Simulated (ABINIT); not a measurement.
# Calculated records

```
! title: AgSbSe3 (Pm-3m): zone-centre phonons
! method: DFT LDA, scalar-relativistic, plane waves, JTH PAW pseudopotentials
! program: ABINIT 10.8.3
! settings of one run: cutoff 18 Ha, 4×4×4 k-mesh, nonlocal form spherical harmonics, methfessel-paxton occupations, smearing width 0.01 Ha, q point (0, 0, 0), tolvrs 1.00e-10
! notes: The structure was built from a prototype and need not be the compound’s stable phase. Spin-orbit coupling is left out, which can matter for the heavy elements here. In a metal the frequencies hang on the k mesh and the smearing, most of all near Kohn anomalies.
! space group after relaxation: Pm-3m
! volume per atom: 27.2 Å³
! highest optical zone-centre mode (no LO-TO term): 202.7 cm⁻¹
! lowest optical zone-centre mode: -109.4 cm⁻¹
! imaginary optical modes at the zone centre (no q mesh in this session): yes
CELL_PARAMETERS angstrom
5.14116 0.00000 0.00000
0.00000 5.14116 0.00000
0.00000 0.00000 5.14116
ATOMIC_POSITIONS crystal
Ag 0.00000 0.00000 0.00000
Sb 0.50000 0.50000 0.50000
Se 0.50000 0.50000 0.00000
Se 0.50000 0.00000 0.50000
Se 0.00000 0.50000 0.50000
```

Wall times in the study that this comes from, which may hold more runs than are used here (ABINIT, LDA, AgSbSe3, 5 atoms, k-mesh 4×4×4), on shared hosts:

| run | cutoff | hardware | runs | wall time |
| --- | --- | --- | --- | --- |
| single point | 18 Ha | 4 MPI ranks of Arm Neoverse V2 | 2 | 13 to 21 s each |
| relax cell and atoms | 20 Ha | 4 MPI ranks of Arm Neoverse V2 | 1 | 77 s |
| relax cell and atoms | 24 Ha | 4 MPI ranks of Arm Neoverse V2 | 1 | 76 s |
| zone-centre linear response | 18 Ha | 4 MPI ranks of Arm Neoverse V2 | 1 | 2.4 min |
| zone-centre analysis | 18 Ha | 1 thread of Arm Neoverse V2 | 2 | 0.5 s each |

Each time is that of one step. Some steps read the files of earlier runs, which need not all be listed here.

[Host names and launcher messages were left out of these logs when they were recorded.]

[Logs are printed without paths, hosts, clocks, repeated set-up lines and the standing remarks that a program may print on its own settings, such as how far it seeks lower states.]

[Hosts, paths, dates, database ids (printed as entryN), source tags and the programs' standing remarks are cut or masked in the printed files.]
